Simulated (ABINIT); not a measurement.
# H2Pb (P-3m1): from the cell to the phonon bands, part 4 of 5

How does H2Pb (P-3m1) vibrate, and is this structure a minimum?

ABINIT 10.8.3; DFT LDA, scalar-relativistic, plane waves, HGH norm-conserving pseudopotentials.

So far. Step 7 (Zone-centre response): The acoustic modes at Γ come out as far as 0.3 cm⁻¹ from zero, where they should vanish, a small numerical error. The lowest optical mode is imaginary, 228i cm⁻¹, an instability at this level and on this k mesh. Step 8 (Zone-centre analysis): The rule moves no optical mode by more than 0.1 cm⁻¹. The relaxed cell has a = 3.622, c = 3.344 Å (conventional setting).

The structure was built from a prototype and need not be the compound's stable phase.

**10. Phonons on a q mesh**

Linear response treats each wavevector in the unit cell, with no supercell; the 3×3×4 mesh fixes the range of the force constants to be had.

dfpt_q.abi

```
ndtset 9

# wavevectors
qpt1 0.3333333333 0.0 0.0
qpt2 0.3333333333 0.3333333333 0.0
qpt3 0.0 0.0 0.25
qpt4 0.3333333333 0.0 0.25
qpt5 -0.3333333333 0.0 0.25
qpt6 0.3333333333 0.3333333333 0.25
qpt7 0.0 0.0 0.5
qpt8 0.3333333333 0.0 0.5
qpt9 0.3333333333 0.3333333333 0.5

# displacements
getwfk_filepath "gso_WFK"
getwfq_filepath "gso_WFK"
kptopt 3
nqpt 1
rfphon 1
rfatpol 1 3
rfdir 1 1 1
tolvrs 1.0d-10
prtwf 0

# basis, mesh and filling
ecut 35.0
ixc 7
ngkpt 9 9 8
nshiftk 1
shiftk 0.0 0.0 0.0
istwfk *1
occopt 7
tsmear 0.01
nband 8
nstep 100
diemac 1000000.0
prtebands 0
prtgsr 0
useylm 1

# cell and atoms
acell 6.845284368 6.845284368 6.318996801
rprim 
    1.0 0.0 0.0
    -0.5000000001 0.8660254037 0.0
    0.0 0.0 1.0
ntypat 2
znucl 82 1
natom 3
typat 1 2 2
xred 
    0.0 0.0 0.0
    1/3 2/3 0.2401526274
    2/3 1/3 0.7598473726
pp_dirpath "./pseudo"
pseudos "Pb.hgh, H.hgh"
```

Run with:

```
$ OMP_NUM_THREADS=1 mpirun -n 4 abinit dfpt_q.abi > dfpt_q.log
```

Numbers of over 12 decimals in the logs are rounded to 6 here.

dfpt_q.abo, the main output file:

```text
[banners, grids, parts of the stress and lines that vanish by symmetry left out]
- input  file    -> dfpt_q.abi
- output file    -> dfpt_q.abo
- root for input  files -> dfpt_qi
[...]
DATASET    1 : space group P-3 m 1 (#164); Bravais hP (primitive hexag.)
[...]
nfft =       57600          nkpt =         648
[...]
DATASET    2 : space group P-3 m 1 (#164); Bravais hP (primitive hexag.)
[...]
nfft =       57600          nkpt =         648
[...]
DATASET    3 : space group P-3 m 1 (#164); Bravais hP (primitive hexag.)
[...]
nfft =       57600          nkpt =         648
[...]
DATASET    4 : space group P-3 m 1 (#164); Bravais hP (primitive hexag.)
[...]
nfft =       57600          nkpt =         648
[...]
DATASET    8 : space group P-3 m 1 (#164); Bravais hP (primitive hexag.)
[...]
nfft =       57600          nkpt =         648
[...]
DATASET    9 : space group P-3 m 1 (#164); Bravais hP (primitive hexag.)
[...]
nfft =       57600          nkpt =         648
[...]
== DATASET  1 ==================================================================
[...]
cutoff_energies: {ecut:  35.0, pawecutdg:  -1.0, }
[...]
Exchange-correlation functional for the present dataset will be:
  LDA: Perdew-Wang 92 LSD fit to Ceperley-Alder data - ixc=7
[...]
Perturbation : displacement of atom   1   along direction   1
[...]
-ETOT  1   711.65542389169      6.477E+02 2.293E+00 1.742E+07
 ETOT  2   7.833398     -7.038E+02 1.043E+00 5.346E+04
 ETOT  3   6.082273     -1.751E+00 1.346E-02 7.348E+04
 ETOT  4   3.006876     -3.075E+00 7.134E-03 8.560E+02
 ETOT  5   2.971093     -3.578E-02 2.726E-04 6.874E-01
[...]
At SCF step   11       vres2   =  3.54E-11 < tolvrs=  1.00E-10 =>converged.
[...]
Perturbation : displacement of atom   1   along direction   2
[...]
-ETOT  1   3.697002     -3.584E+01 8.015E-02 2.037E+04
[...]
At SCF step    9       vres2   =  1.79E-11 < tolvrs=  1.00E-10 =>converged.
[...]
Perturbation : displacement of atom   1   along direction   3
[...]
-ETOT  1   1.248194     -2.847E+01 1.436E-01 5.223E+03
[...]
At SCF step   11       vres2   =  3.19E-12 < tolvrs=  1.00E-10 =>converged.
[...]
Perturbation : displacement of atom   2   along direction   1
[...]
-ETOT  1   77.162890280952      2.692E+01 3.596E-01 1.818E+06
[...]
At SCF step   11       vres2   =  9.36E-12 < tolvrs=  1.00E-10 =>converged.
[...]
Perturbation : displacement of atom   2   along direction   2
[...]
-ETOT  1   3.159802     -4.555E+01 3.960E-01 1.335E+04
[...]
Perturbation : displacement of atom   2   along direction   3
[...]
-ETOT  1   1.635933     -3.898E+01 2.205E-01 6.236E+03
[...]
Phonon wavevector (reduced coordinates) :  0.33333  0.00000  0.00000
 Phonon energies in Hartree :
[...]
Phonon frequencies in cm-1    :
- -2.913004E+01 -2.170832E+01  8.666047E+01  3.361304E+02  3.407431E+02
-  5.655319E+02  5.821202E+02  7.529497E+02  7.762569E+02
[...]
== DATASET  2 ==================================================================
[...]
cutoff_energies: {ecut:  35.0, pawecutdg:  -1.0, }
[...]
Exchange-correlation functional for the present dataset will be:
  LDA: Perdew-Wang 92 LSD fit to Ceperley-Alder data - ixc=7
[...]
Perturbation : displacement of atom   1   along direction   1
[...]
-ETOT  1   76.621963481414      2.043E+01 1.472E-01 7.044E+05
[...]
Perturbation : displacement of atom   1   along direction   3
[...]
-ETOT  1  0.412630     -2.868E+01 1.562E-01 2.719E+03
[...]
Perturbation : displacement of atom   2   along direction   1
[...]
-ETOT  1   15.167061764860     -3.459E+01 5.090E-01 1.423E+05
[...]
Perturbation : displacement of atom   2   along direction   3
[...]
-ETOT  1   1.510185     -3.907E+01 2.373E-01 4.408E+03
[...]
Phonon wavevector (reduced coordinates) :  0.33333  0.33333  0.00000
 Phonon energies in Hartree :
[...]
Phonon frequencies in cm-1    :
- -5.545186E+02  2.265864E+01  8.707928E+01  8.707928E+01  4.854830E+02
-  4.854830E+02  6.523721E+02  6.523721E+02  6.709352E+02
[...]
== DATASET  3 ==================================================================
[...]
cutoff_energies: {ecut:  35.0, pawecutdg:  -1.0, }
[...]
Exchange-correlation functional for the present dataset will be:
  LDA: Perdew-Wang 92 LSD fit to Ceperley-Alder data - ixc=7
[...]
Perturbation : displacement of atom   1   along direction   1
[...]
-ETOT  1  0.648710     -3.514E+01 9.297E-02 5.181E+03
[...]
Perturbation : displacement of atom   1   along direction   3
[...]
-ETOT  1   4582.7493012572      4.519E+03 8.198E-01 2.185E+08
[...]
Perturbation : displacement of atom   2   along direction   1
[...]
-ETOT  1   2.244440     -4.624E+01 4.094E-01 7.772E+03
[...]
Perturbation : displacement of atom   2   along direction   3
[...]
-ETOT  1   345.74588391564      3.030E+02 2.727E-01 1.641E+07
[...]
Phonon wavevector (reduced coordinates) :  0.00000  0.00000  0.25000
 Phonon energies in Hartree :
[...]
Phonon frequencies in cm-1    :
- -1.335353E+02 -1.335353E+02  4.643750E+01  4.643750E+01  4.721872E+01
-  5.480857E+02  7.710271E+02  7.761631E+02  7.761631E+02
[...]
== DATASET  4 ==================================================================
[...]
cutoff_energies: {ecut:  35.0, pawecutdg:  -1.0, }
[...]
Exchange-correlation functional for the present dataset will be:
  LDA: Perdew-Wang 92 LSD fit to Ceperley-Alder data - ixc=7
[...]
2    1   2    3        -0.0424411374         0.1453346472
   2    1   3    3        -0.1769070044        -0.0077067901
   3    1   1    1        -0.0000000017         0.0000000000
   3    1   2    1         0.0000000017         0.0000000000
   3    1   3    1         0.5836200744        -0.0000000000
   3    1   1    2        -0.0411500410         0.2741075527
   3    1   2    2        -0.2168090841        -0.1726907565
   3    1   3    2         0.0000000000        -0.0000000000
   3    1   1    3         0.1014113195        -0.2579592569
   3    1   2    3        -0.2741049296         0.0411548487
   3    1   3    3        -0.0000000000         0.0000000000
   1    2   1    1        -0.1453376847        -0.0424351845
   1    2   2    1         0.1094187917        -0.1046485366
   1    2   3    1        -0.0411500212        -0.2741075287
[...]
3    3   2    1        -0.0034528130         0.0021992152
   3    3   3    1        -0.0000000000        -0.0000000000
   3    3   1    2        -0.0008765625         0.0024781785
   3    3   2    2         0.0024781785         0.0008765625
   3    3   3    2         0.0000000000         0.0000000000
   3    3   1    3        -0.0000000000         0.0000000000
   3    3   2    3         0.0000000000        -0.0000000000
   3    3   3    3         0.0153903012        -0.0000000000
  Phonon wavevector (reduced coordinates) :  0.33333  0.33333  0.25000
 Phonon energies in Hartree :
[...]
Phonon frequencies in cm-1    :
- -3.595694E+02  7.702937E+01  8.175804E+01  8.175845E+01  4.293186E+02
-  4.293191E+02  6.218761E+02  6.684430E+02  6.684433E+02
[...]
== DATASET  7 ==================================================================
[...]
cutoff_energies: {ecut:  35.0, pawecutdg:  -1.0, }
[...]
Exchange-correlation functional for the present dataset will be:
  LDA: Perdew-Wang 92 LSD fit to Ceperley-Alder data - ixc=7
[...]
Phonon wavevector (reduced coordinates) :  0.00000  0.00000  0.50000
 Phonon energies in Hartree :
[...]
Phonon frequencies in cm-1    :
- -5.213346E+01 -5.213346E+01  7.077634E+01  1.777467E+02  1.777467E+02
-  6.665854E+02  7.144080E+02  7.144080E+02  7.363927E+02
[...]
== DATASET  8 ==================================================================
[...]
cutoff_energies: {ecut:  35.0, pawecutdg:  -1.0, }
[...]
Exchange-correlation functional for the present dataset will be:
  LDA: Perdew-Wang 92 LSD fit to Ceperley-Alder data - ixc=7
[...]
Perturbation : displacement of atom   1   along direction   3
[...]
-ETOT  1   63.245092346575      1.263E+01 1.493E-01 5.847E+05
[...]
Perturbation : displacement of atom   2   along direction   1
[...]
-ETOT  1   7.267816     -4.190E+01 3.630E-01 5.678E+04
[...]
Perturbation : displacement of atom   2   along direction   2
[...]
-ETOT  1   2.512598     -4.604E+01 3.515E-01 9.148E+03
[...]
Perturbation : displacement of atom   2   along direction   3
[...]
-ETOT  1   10.463458604144     -3.146E+01 2.856E-01 9.662E+04
[...]
Phonon wavevector (reduced coordinates) :  0.33333  0.00000  0.50000
 Phonon energies in Hartree :
[...]
Phonon frequencies in cm-1    :
- -4.378391E+01  2.183949E+01  8.904479E+01  3.289078E+02  3.331656E+02
-  4.749557E+02  6.949880E+02  7.286136E+02  7.533293E+02
[...]
== DATASET  9 ==================================================================
[...]
cutoff_energies: {ecut:  35.0, pawecutdg:  -1.0, }
[...]
Exchange-correlation functional for the present dataset will be:
  LDA: Perdew-Wang 92 LSD fit to Ceperley-Alder data - ixc=7
[...]
Perturbation : displacement of atom   1   along direction   1
[...]
-ETOT  1   20.243597717173     -2.657E+01 1.201E-01 1.151E+05
[...]
Perturbation : displacement of atom   1   along direction   3
[...]
-ETOT  1   17.789219110552     -2.729E+01 9.282E-02 1.140E+05
[...]
Perturbation : displacement of atom   2   along direction   1
[...]
-ETOT  1   5.501776     -4.367E+01 4.973E-01 3.414E+04
[...]
At SCF step   10       vres2   =  1.09E-12 < tolvrs=  1.00E-10 =>converged.
[...]
Perturbation : displacement of atom   2   along direction   3
[...]
-ETOT  1   4.579024     -3.700E+01 3.416E-01 2.860E+04
[...]
ETOT  8  0.608903     -1.160E-10 9.657E-14 1.233E-08
 ETOT  9  0.608903     -1.336E-12 1.455E-15 3.743E-11
 At SCF step    9       vres2   =  3.74E-11 < tolvrs=  1.00E-10 =>converged.
[...]
Phonon wavevector (reduced coordinates) :  0.33333  0.33333  0.50000
 Phonon energies in Hartree :
[...]
Phonon frequencies in cm-1    :
- -1.463049E+02  7.740718E+01  7.740718E+01  2.095254E+02  3.862300E+02
-  3.862300E+02  5.853901E+02  6.861957E+02  6.861957E+02
[...]
fcart6     0.0000000000E+00  0.0000000000E+00  0.0000000000E+00
   
================================================================================
```

Elapsed: 53 min, on 4 MPI ranks of Arm Neoverse V1, shared host.

Read from the output:

| Quantity | Value |
| --- | --- |
| lowest mode on the q mesh (acoustic ones at the zone centre apart) | -554.5 cm⁻¹ |

Frequencies (cm⁻¹) before the sum rule at the irreducible wavevectors but Γ, which is solved apart; negative means imaginary. Frequencies by wavevector:

| q (fractions) | star | mode 1 | mode 2 | mode 3 | mode 4 | mode 5 | mode 6 | mode 7 | mode 8 | mode 9 |
| --- | --- | --- | --- | --- | --- | --- | --- | --- | --- | --- |
| 0.3333 0 0 | 6 | -29.13 | -21.71 | 86.66 | 336.1 | 340.7 | 565.5 | 582.1 | 753 | 776.3 |
| 0.3333 0.3333 0 | 2 | -554.5 | 22.66 | 87.08 | 87.08 | 485.5 | 485.5 | 652.4 | 652.4 | 670.9 |
| 0 0 0.25 | 2 | -133.5 | -133.5 | 46.44 | 46.44 | 47.22 | 548.1 | 771 | 776.2 | 776.2 |
| 0.3333 0 0.25 | 6 | -35.6 | -28.66 | 89.39 | 293.7 | 406.7 | 506.1 | 670.8 | 732.7 | 741.4 |
| -0.3333 0 0.25 | 6 | -37.89 | -7.09 | 84.86 | 299.9 | 320.7 | 456.3 | 667.8 | 757.8 | 761.4 |
| 0.3333 0.3333 0.25 | 4 | -359.6 | 77.03 | 81.76 | 81.76 | 429.3 | 429.3 | 621.9 | 668.4 | 668.4 |
| 0 0 0.5 | 1 | -52.13 | -52.13 | 70.78 | 177.8 | 177.8 | 666.6 | 714.4 | 714.4 | 736.4 |
| 0.3333 0 0.5 | 6 | -43.78 | 21.84 | 89.04 | 328.9 | 333.2 | 475 | 695 | 728.6 | 753.3 |
| 0.3333 0.3333 0.5 | 2 | -146.3 | 77.41 | 77.41 | 209.5 | 386.2 | 386.2 | 585.4 | 686.2 | 686.2 |

(Continued in part 5 of 5.)

[Host names and launcher messages were left out of these logs when they were recorded.]

[Logs are printed without paths, hosts, clocks, repeated set-up lines and the standing remarks that a program may print on its own settings, such as how far it seeks lower states.]

[Hosts, paths, dates, database ids (printed as entryN), source tags and the programs' standing remarks are cut or masked in the printed files.]
